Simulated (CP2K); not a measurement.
# Core excitations of acetylene

Aim: the absorption lines of gas-phase acetylene (C K edge), atom by atom, and how they depend on functional, basis and the core-level correction.

Calculated with CP2K 2026.2; linear-response TDDFT with core-valence separation, all-electron GAPW.

## Step 1: The structure

Bond lengths: C1–C2 1.200 Å, C1–H3 1.066 Å, C2–H4 1.066 Å. Angles: C1–C2–H4 180.0°, C2–C1–H3 180.0°.

## Step 2: Geometry

The start structure is a rough guess, built from the bonding pattern.

run.inp

```
&GLOBAL
  PROJECT mol
  RUN_TYPE GEO_OPT
  PRINT_LEVEL LOW
  PREFERRED_DIAG_LIBRARY SCALAPACK
&END GLOBAL
&MOTION
  &GEO_OPT
    OPTIMIZER BFGS
    MAX_ITER 60
    MAX_FORCE 6.0E-4
    MAX_DR 6.0E-3
    RMS_DR 3.0E-3
  &END GEO_OPT
&END MOTION
&FORCE_EVAL
  &DFT
    BASIS_SET_FILE_NAME BASIS_MOLOPT_UZH
    POTENTIAL_FILE_NAME POTENTIAL_UZH
    CHARGE 0
    &MGRID
      CUTOFF 320
      REL_CUTOFF 40
    &END MGRID
    &SCF
      EPS_SCF 1.0E-6
      MAX_SCF 60
    &END SCF
    &XC
      &XC_FUNCTIONAL PBE
      &END XC_FUNCTIONAL
    &END XC
  &END DFT
  &SUBSYS
    &CELL
      ABC 11 11 11
      PERIODIC XYZ
    &END CELL
    &TOPOLOGY
      &CENTER_COORDINATES
      &END CENTER_COORDINATES
    &END TOPOLOGY
    &COORD
      C    -0.561300    0.080300   -0.196700
      C     0.561300   -0.080300    0.196700
      H    -1.558100    0.222800   -0.546000
      H     1.558100   -0.222800    0.546000
    &END COORD
    &KIND C
      BASIS_SET TZV2P-MOLOPT-PBE-GTH-q4
      POTENTIAL GTH-PBE-q4
    &END KIND
    &KIND H
      BASIS_SET TZV2P-MOLOPT-PBE-GTH-q1
      POTENTIAL GTH-PBE-q1
    &END KIND
  &END SUBSYS
&END FORCE_EVAL
```

The run is started by

```
$ OMP_NUM_THREADS=2 cp2k.psmp -i run.inp -o run.out
```

Numbers of over 12 decimals in the logs are rounded to 6 here.

What it wrote:

```text
 [... set-up and first SCF ...]
    12 DIIS/Diag.  0.11E-06    0.6     0.00000009       -12.4745357040 -2.33E-12
  *** SCF run converged in    12 steps ***
  Electronic density on regular grids:        -10.0000000001       -0.0000000001
  Core density on regular grids:                9.9999999992       -0.0000000008
  Total charge density on r-space grids:       -0.0000000009
  Total charge density g-space grids:          -0.0000000009
  Overlap energy of the core charge distribution:               1.64837e-05
[...]
Total charge density on r-space grids:       -0.0000000009
  Total charge density g-space grids:          -0.0000000009
  Overlap energy of the core charge distribution:               1.40381e-05
  Self energy of the core charge distribution:                -29.476040
  Core Hamiltonian energy:                                      9.128486
  Hartree energy:                                              11.943375
  Exchange-correlation energy:                                 -4.070517
  Total energy:                                               -12.474682
 ENERGY| Total FORCE_EVAL ( QS ) energy [hartree]            -12.474682
```

The job ended after 22 s (2 threads of Arm Neoverse V2, shared host; peak memory 0.72 GiB).

The optimisation converged. Bond lengths (Å): C1–C2 1.208, C–H 1.070.

## Step 3: C K edge, PBEh(45%), aug-cc-pVTZ

One atom of each bonding pattern is excited: C1 (bonded to C and H), counted 2 times.

run.inp

```
&GLOBAL
  PROJECT mol
  RUN_TYPE ENERGY
  PRINT_LEVEL LOW
  PREFERRED_DIAG_LIBRARY SCALAPACK
&END GLOBAL
&FORCE_EVAL
  &DFT
    BASIS_SET_FILE_NAME EMSL_BASIS_SETS
    POTENTIAL_FILE_NAME POTENTIAL
    AUTO_BASIS RI_XAS MEDIUM
    CHARGE 0
    &MGRID
      CUTOFF 300
      REL_CUTOFF 50
      NGRIDS 5
    &END MGRID
    &QS
      METHOD GAPW
    &END QS
    &POISSON
      PERIODIC NONE
      PSOLVER WAVELET
    &END POISSON
    &SCF
      SCF_GUESS ATOMIC
      EPS_SCF 1.0E-07
      MAX_SCF 60
    &END SCF
    &XC
      &XC_FUNCTIONAL
        &HYB_GGA_XC_PBEH
          _BETA 0.45
        &END HYB_GGA_XC_PBEH
      &END XC_FUNCTIONAL
      &HF
        FRACTION 0.45
        &MEMORY
          MAX_MEMORY 3000
        &END MEMORY
      &END HF
    &END XC
    &XAS_TDP
      &DONOR_STATES
        DEFINE_EXCITED BY_INDEX
        ATOM_LIST 1
        STATE_TYPES 1s
        N_SEARCH 2
        LOCALIZE
      &END DONOR_STATES
      TAMM_DANCOFF T
      N_EXCITED 30
      GRID C 150 200
      &KERNEL
        RI_REGION 3
        &XC_FUNCTIONAL
          &HYB_GGA_XC_PBEH
            _BETA 0.45
          &END HYB_GGA_XC_PBEH
        &END XC_FUNCTIONAL
        &EXACT_EXCHANGE
          FRACTION 0.45
        &END EXACT_EXCHANGE
      &END KERNEL
    &END XAS_TDP
    &LOCALIZE
    &END LOCALIZE
  &END DFT
  &SUBSYS
    &CELL
      ABC 12 12 12
      PERIODIC NONE
    &END CELL
    &TOPOLOGY
      &CENTER_COORDINATES
      &END CENTER_COORDINATES
    &END TOPOLOGY
    &COORD
      C    -0.565074    0.082138   -0.197534
      C     0.565074   -0.082138    0.197534
      H    -1.565618    0.224266   -0.548767
      H     1.565618   -0.224266    0.548767
    &END COORD
    &KIND C
      BASIS_SET aug-cc-pVTZ
      POTENTIAL ALL
    &END KIND
    &KIND H
      BASIS_SET aug-cc-pVTZ
      POTENTIAL ALL
    &END KIND
  &END SUBSYS
&END FORCE_EVAL
```

What it wrote:

```text
[banner, memory and clock lines left out]
 [... set-up lines ...]
 [... banner ...]
 TOTAL NUMBERS AND MAXIMUM NUMBERS
  Total number of            - Atomic kinds:                                   2
                             - Atoms:                                          4
                             - Shell sets:                                    44
                             - Shells:                                        46
                             - Primitive Cartesian functions:                 66
                             - Cartesian basis functions:                    160
                             - Spherical basis functions:                    138
  Maximum angular momentum of the orbital basis functions:                     3
 SCF PARAMETERS         Density guess:                                    ATOMIC
                        max_scf:                                              60
                        max_scf_history:                                       0
                        max_diis:                                              4
                        eps_scf:                                        1.00E-07
                        eps_scf_history:                                0.00E+00
                        eps_diis:                                       1.00E-01
                        eps_eigval:                                     1.00E-05
                        level_shift [a.u.]:                             0.000000
                        Mixing method:                           DIRECT_P_MIXING
                        No outer SCF
 Extrapolation method: initial_guess
 Number of electrons:                                                         14
 Number of occupied orbitals:                                                  7
 Number of molecular orbitals:                                                 7
 Number of orbital functions:                                                138
 Number of independent orbital functions:                                    138
 SCF WAVEFUNCTION OPTIMIZATION
  Step     Update method      Time    Convergence         Total energy    Change
     1 P_Mix/Diag. 0.40E+00    4.7     0.44346521       -77.4623932730 -7.75E+01
     2 P_Mix/Diag. 0.40E+00    1.6     0.31291174       -77.3286419868  1.34E-01
     3 P_Mix/Diag. 0.40E+00    1.6     0.20328331       -77.2798820263  4.88E-02
     4 P_Mix/Diag. 0.40E+00    1.6     0.12695256       -77.2639769999  1.59E-02
     5 P_Mix/Diag. 0.40E+00    1.6     0.07849619       -77.2595102690  4.47E-03
     6 DIIS/Diag.  0.40E-02    1.6     0.05308816       -77.2587222520  7.88E-04
     7 DIIS/Diag.  0.30E-03    1.5     0.00077291       -77.2603621201 -1.64E-03
     8 DIIS/Diag.  0.72E-03    1.5     0.00093578       -77.2603614336  6.86E-07
     9 DIIS/Diag.  0.13E-03    1.5     0.00003916       -77.2603622810 -8.47E-07
    10 DIIS/Diag.  0.74E-05    1.6     0.00002038       -77.2603622938 -1.29E-08
    11 DIIS/Diag.  0.11E-05    1.5     0.00000352       -77.2603622939 -4.70E-11
    12 DIIS/Diag.  0.16E-06    1.5     0.00000051       -77.2603622939 -1.09E-12
    13 DIIS/Diag.  0.11E-07    1.5     0.00000001       -77.2603622939  1.14E-13
  *** SCF run converged in    13 steps ***
  Electronic density on regular grids:        -10.5254601682        3.4745398318
  Core density on regular grids:               14.0000000000       -0.0000000000
  Hard and soft densities (Lebedev):          -68.4845061965      -65.0099664164
  Total Rho_soft + Rho1_hard - Rho1_soft      -13.9999999483
  Total charge density (r-space):               0.0000000517
  Total Rho_soft + Rho0_soft (g-space):         0.0000000351
  Overlap energy of the core charge distribution:               6.0855e-05
  Self energy of the core charge distribution:                -61.046441
  Core Hamiltonian energy:                                    -13.896973
  Hartree energy:                                              25.216923
  Exchange-correlation energy:                                 -2.617013
  Hartree-Fock Exchange energy:                                -4.936896
  GAPW| Exc from hard and soft atomic rho1:                    -3.832509
  GAPW| local Eh = 1 center integrals:                        -16.147513
  Total energy:                                               -77.260362
  !===========================================================================!
  !                              XAS TDP                                      !
  !    Starting TDDFPT driven X-rays absorption spectroscopy calculations     !
  !===========================================================================!
  # Create and initialize the XAS_TDP environment
 LOCALIZE| The spread relative to a set of orbitals is computed
 LOCALIZE| Orbitals to be localized: Those with index between          1 and        2
 LOCALIZE| Spread defined by the Berry phase operator
 LOCALIZE| Optimal unitary transformation generated by Jacobi algorithm
  XAS_TDP| Reference calculation: Restricted Closed-Shell Kohn-Sham
  XAS_TDP| Tamm-Dancoff Approximation (TDA): On
  XAS_TDP| Transition Dipole Representation: VELOCITY
  XAS_TDP| EPS_PGF_XAS: 1.0E-05 (= EPS_PGF_ORB)
  XAS_TDP| EPS_FILTER: 1.0E-10
  XAS_TDP| Radial Grid(s) Info: Kind,  na,  nr
                                   C, 150, 200
  XAS_TDP| RI Region's Radius:  3.00 Ang
  XAS_TDP| XC Kernel Functional(s) used for the kernel:
 [... set-up lines ...]
  XAS_TDP| Exact Exchange Kernel: Yes
  EXACT_EXCHANGE| Scale: 0.450
  EXACT_EXCHANGE| Potential : Coulomb
  EXACT_EXCHANGE| EPS_SCREENING: 1.0E-08
  XAS_TDP| Overlap matrix occupation:  1.00
  # Localizing core orbitals for better identification
    Spread Functional     sum_in -w_i ln(|z_in|^2)    sum_in w_i(1-|z_in|^2)
                          sum_in w_i(1-|z_in|^2)/n
    Initial Spread (Berry) :                 2.8394372145        2.7313799018
                                             1.3656899509
    Localization by iterative Jacobi rotation
    Localization  for spin   1 converged in      1 iterations
    Spread Functional     sum_in -w_i ln(|z_in|^2)    sum_in w_i(1-|z_in|^2)
                          sum_in w_i(1-|z_in|^2)/n
    Total Spread (Berry) :                   0.1973110870        0.1970622260
                                             0.0985311130
  # Diagonalize localized MOs wrt the KS matrix in the subspace of each excited
    atom for better donor state identification.
  # Assign the relevant subset of the    2  lowest energy MOs to excited atoms
                    Associated    Associated        Distance to   MO spread (Ang^2)
  Spin  MO index    atom index     atom kind    MO center (Ang)   -w_i ln(|z_ij|^2)
     1         2             1             C          1.457E-05           2.763E-02
  # Integrating the xc kernel on the atomic grids ...
      Excited atom, natoms in RI_REGION:
                 1                    4
  # Computing the RI 3-center Coulomb integrals ...
  # Computing the RI 3-center Exchange integrals for batch    1(/   1) of 1 atoms of kind: C
  # Start of calculations for donor state of type 1s for atom   1 of kind C
    The following localized MO(s) have been associated with the donor state(s)
    based on the overlap with the components of a minimal STO basis:
                                             Spin   MO index     overlap(sum)
                                                1          2          1.01228
    The next best overlap for spin 1 is 0.00000 for MO with index    1
    Mulliken population analysis retricted to the associated MO(s) yields:
                                                  Spin  MO index     charge
                                                     1         2      1.014
    Calculations done:
    First singlet XAS excitation energy (eV):                281.546014
  !===========================================================================!
  !     End of TDDFPT driven X-rays absorption spectroscopy calculations      !
  !===========================================================================!
 ENERGY| Total FORCE_EVAL ( QS ) energy [hartree]            -77.260362
```

Elapsed: 29 s, on 2 threads; peak memory 1.4 GiB; 48 s of CPU time.

138 basis functions. The leading line of an atom is its first one with 35 % of the strongest within 2.5 eV of its lowest line over the strength cut. The first lines with a strength over 0.0015, states within 0.01 eV together:

| atom | energy (eV) | states | strength, one atom |
| --- | --- | --- | --- |
| C1 (bonded to C and H), 2 alike | 281.55 | 2 | 0.1011 |
|  | 284.08 | 1 | 0.0073 |
|  | 284.67 | 1 | 0.0015 |
|  | 285.48 | 2 | 0.0101 |
|  | 285.49 | 1 | 0.0068 |
|  | 286.89 | 2 | 0.0069 |
|  | 287.14 | 1 | 0.0023 |

On this uncorrected scale the thresholds (GW2X ionisation energy less its shift, from the run below) lie at C1 286.0 eV; lines above them are discretised continuum.

Broadened with Gaussians of full width 0.5 eV, alike atoms added (oscillator strength per eV; rows of zeros left out):

| E (eV) | sum |
| --- | --- |
| 281.00 | 0.014 |
| 281.25 | 0.144 |
| 281.50 | 0.371 |
| 281.75 | 0.239 |
| 282.00 | 0.039 |
| 282.25 | 0.002 |
| 283.50 | 0.001 |
| 283.75 | 0.008 |
| 284.00 | 0.025 |
| 284.25 | 0.021 |
| 284.50 | 0.008 |
| 284.75 | 0.006 |
| 285.00 | 0.006 |
| 285.25 | 0.035 |
| 285.50 | 0.063 |
| 285.75 | 0.029 |
| 286.00 | 0.003 |
| 286.50 | 0.005 |
| 286.75 | 0.023 |
| 287.00 | 0.030 |
| 287.25 | 0.014 |
| 287.50 | 0.002 |
| 288.25 | 0.001 |
| 288.50 | 0.013 |
| 288.75 | 0.041 |
| 289.00 | 0.031 |
| 289.25 | 0.006 |
| 289.50 | 0.007 |
| 289.75 | 0.026 |
| 290.00 | 0.024 |
| 290.25 | 0.006 |
| 291.25 | 0.001 |
| 291.50 | 0.021 |
| 291.75 | 0.092 |
| 292.00 | 0.107 |
| 292.25 | 0.042 |
| 292.50 | 0.009 |
| 292.75 | 0.002 |
| 293.00 | 0.015 |
| 293.25 | 0.063 |
| 293.50 | 0.068 |
| 293.75 | 0.019 |
| 294.00 | 0.002 |

## Step 4: GW2X correction, C K edge

Changed: GW2X switched on. The orbitals of the earlier run with this functional and basis are copied in, so most of the SCF is skipped.

Edit run.inp of step 3 so:

```diff
@@ -25,3 +25,3 @@
     &SCF
-      SCF_GUESS ATOMIC
+      SCF_GUESS RESTART
       EPS_SCF 1.0E-07
@@ -64,2 +64,4 @@
       &END KERNEL
+      &GW2X
+      &END GW2X
     &END XAS_TDP
```

What it wrote:

```text
 [... SCF ...]
 Total energy:                                               -77.260362
 [...]
  # Start of calculations for donor state of type 1s for atom   1 of kind C
    The following localized MO(s) have been associated with the donor state(s)
    based on the overlap with the components of a minimal STO basis:
                                             Spin   MO index     overlap(sum)
                                                1          1          1.01228
    The next best overlap for spin 1 is 0.00000 for MO with index    1
    Mulliken population analysis retricted to the associated MO(s) yields:
                                                  Spin  MO index     charge
                                                     1         1      1.014
    - GW2X correction for donor MO with spin  1 and MO index    1:
                             iteration                convergence (eV)
                                     1                       11.994110
                                     2                        2.366480
                                     3                        0.035249
                                     4                        0.000007
      Final GW2X shift for this donor MO (eV):   4.699929
    Calculations done:
    First singlet XAS excitation energy (eV):                286.245942
    Ionization potentials for XPS (GW2X):                    290.730487
  !===========================================================================!
  !     End of TDDFPT driven X-rays absorption spectroscopy calculations      !
  !===========================================================================!
 ENERGY| Total FORCE_EVAL ( QS ) energy [hartree]            -76.844824
```

The job ended after 11 s (2 threads; peak memory 1.5 GiB; 18 s of CPU time).

The closing ENERGY line (-76.845 Ha) differs from the SCF total energy (-77.260 Ha); it is printed after the GW2X step and isn't used here.

Against PBEh(45%) in aug-cc-pVTZ, the leading line moves by +4.70 eV, to 286.25 eV.

| atom | GW2X shift (eV) | core ionisation energy (eV) | leading line (eV) | term value (eV) |
| --- | --- | --- | --- | --- |
| C1 | 4.70 | 290.73 | 286.25 | 4.48 |

## Step 5: Another functional, C K edge

Changed: functional from PBEh(45%) to BHandHLYP.

Edit run.inp of step 3 so:

```diff
@@ -31,8 +31,7 @@
       &XC_FUNCTIONAL
-        &HYB_GGA_XC_PBEH
-          _BETA 0.45
-        &END HYB_GGA_XC_PBEH
+        &HYB_GGA_XC_BHANDHLYP
+        &END HYB_GGA_XC_BHANDHLYP
       &END XC_FUNCTIONAL
       &HF
-        FRACTION 0.45
+        FRACTION 0.5
         &MEMORY
@@ -56,8 +55,7 @@
         &XC_FUNCTIONAL
-          &HYB_GGA_XC_PBEH
-            _BETA 0.45
-          &END HYB_GGA_XC_PBEH
+          &HYB_GGA_XC_BHANDHLYP
+          &END HYB_GGA_XC_BHANDHLYP
         &END XC_FUNCTIONAL
         &EXACT_EXCHANGE
-          FRACTION 0.45
+          FRACTION 0.5
         &END EXACT_EXCHANGE
```

What it wrote:

```text
 [... SCF ...]
 Total energy:                                               -77.308375
 [...]
  # Start of calculations for donor state of type 1s for atom   1 of kind C
    The following localized MO(s) have been associated with the donor state(s)
    based on the overlap with the components of a minimal STO basis:
                                             Spin   MO index     overlap(sum)
                                                1          1          1.01229
    The next best overlap for spin 1 is 0.00000 for MO with index    1
    Mulliken population analysis retricted to the associated MO(s) yields:
                                                  Spin  MO index     charge
                                                     1         1      1.014
    Calculations done:
    First singlet XAS excitation energy (eV):                283.464170
  !===========================================================================!
  !     End of TDDFPT driven X-rays absorption spectroscopy calculations      !
  !===========================================================================!
 ENERGY| Total FORCE_EVAL ( QS ) energy [hartree]            -77.308375
```

Run time: 28 s. Hardware: 2 threads; peak memory 1.4 GiB.

Against PBEh(45%) in aug-cc-pVTZ, the leading line moves by +1.91 eV, to 283.46 eV; the strength of C1's goes from 0.1011 to 0.1087.

[end of part 1 of 2]

[Banner, clock and machine lines of the logs are left out without a mark of their own.]

[Logs are printed without paths, hosts, clocks, repeated set-up lines and the standing remarks that a program may print on its own settings, such as how far it seeks lower states.]

[Hosts, paths, dates, database ids (printed as entryN), source tags and the programs' standing remarks are cut or masked in the printed files.]
